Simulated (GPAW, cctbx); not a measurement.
# By hand: from a DFT structure factor to an extinction distance in Cr

Cr, Im-3m (no. 229), a = 2.8770 Å, b = 2.8770 Å, c = 2.8770 Å, α = 90.00°, β = 90.00°, γ = 90.00°.

| atom | mult. | x | y | z |
| --- | --- | --- | --- | --- |
| Cr1 | 2 | 0 | 0 | 0 |

The cell is fixed at the measured lattice constants.

A DFT run (GPAW, PBE, 900 eV, 24×24×24 k-points, Fermi–Dirac width 0.05 eV) gives the static X-ray structure factor of 011 as 32.652 e for the conventional cell; superposed free atoms give 33.233 e. **Problem.** Find the Fourier component V of the crystal potential and the two-beam extinction distance at 80 kV in both cases.

### 1. Geometry

The cell volume is Ω = 23.81 Å³ and d(011) = 2.0343 Å, so g = 1/d = 0.4916 Å⁻¹.

### 2. The nuclei

Electrons feel nuclei as well as electrons, so the nuclear charges are summed with the same phases.

Phase sums Σ exp(2πi h·x), turned so that the total is real and positive: Cr +2.000. Then F_Z = 24 × (+2.000) = 48.00 e. The electron term has the same sign for this reflection.

### 3. Mott–Bethe

Poisson's equation, term by term, gives V = (e/4πε₀)(F_Z − F)/(πΩg²), with e/4πε₀ = 14.3996 V Å.

The prefactor is 14.3996 × 2.0343²/(π × 23.81) = 0.79655 V per electron. Free atoms: (48.00 − 33.233) × 0.79655 = 11.763 V. Crystal: (48.00 − 32.652) × 0.79655 = 12.225 V. F changes by -1.75 % and V by +3.9 %: the same 0.58 e is measured against F_Z − F = 14.8 e in place of F = 33.2 e.

### 4. Extinction distance

In the two-beam case ξ = 1/(λU) with U = 2γm₀eV/h², that is ξ = 150.41 V Å²/(γλV).

At 80 kV, λ = 0.04176 Å and γ = 1.1566. Free atoms: ξ = 265 Å. Crystal: ξ = 255 Å. The thickness fringes go as sin²(πt/ξ), so the two patterns slip by a quarter of a period when t|1/ξ₁ − 1/ξ₀| = 1/4, at t ≈ 168 nm. Thermal motion, absorption and many-beam coupling, left out here, change a real pattern.

### 5. Answer

V(011) is 12.23 V against 11.76 V, and ξ is 255 against 265 Å. Limits: static atoms, two beams; chromium's antiferromagnetism is left out (no spin polarisation).

What the underlying runs cost (Cr), on shared hosts:

| program | run | level | atoms | k-mesh | cutoff | hardware | wall time |
| --- | --- | --- | --- | --- | --- | --- | --- |
| GPAW | SCF and density | PBE | 1 | 24×24×24 | 900 eV | 4 MPI ranks of Arm Neoverse N1 | 40 s |
| cctbx | structure factors | – | – | – | – | 1 thread of Arm Neoverse N1 | 0.38 s |

Each time is that of one step. Some steps read the files of earlier runs, which need not all be listed here.
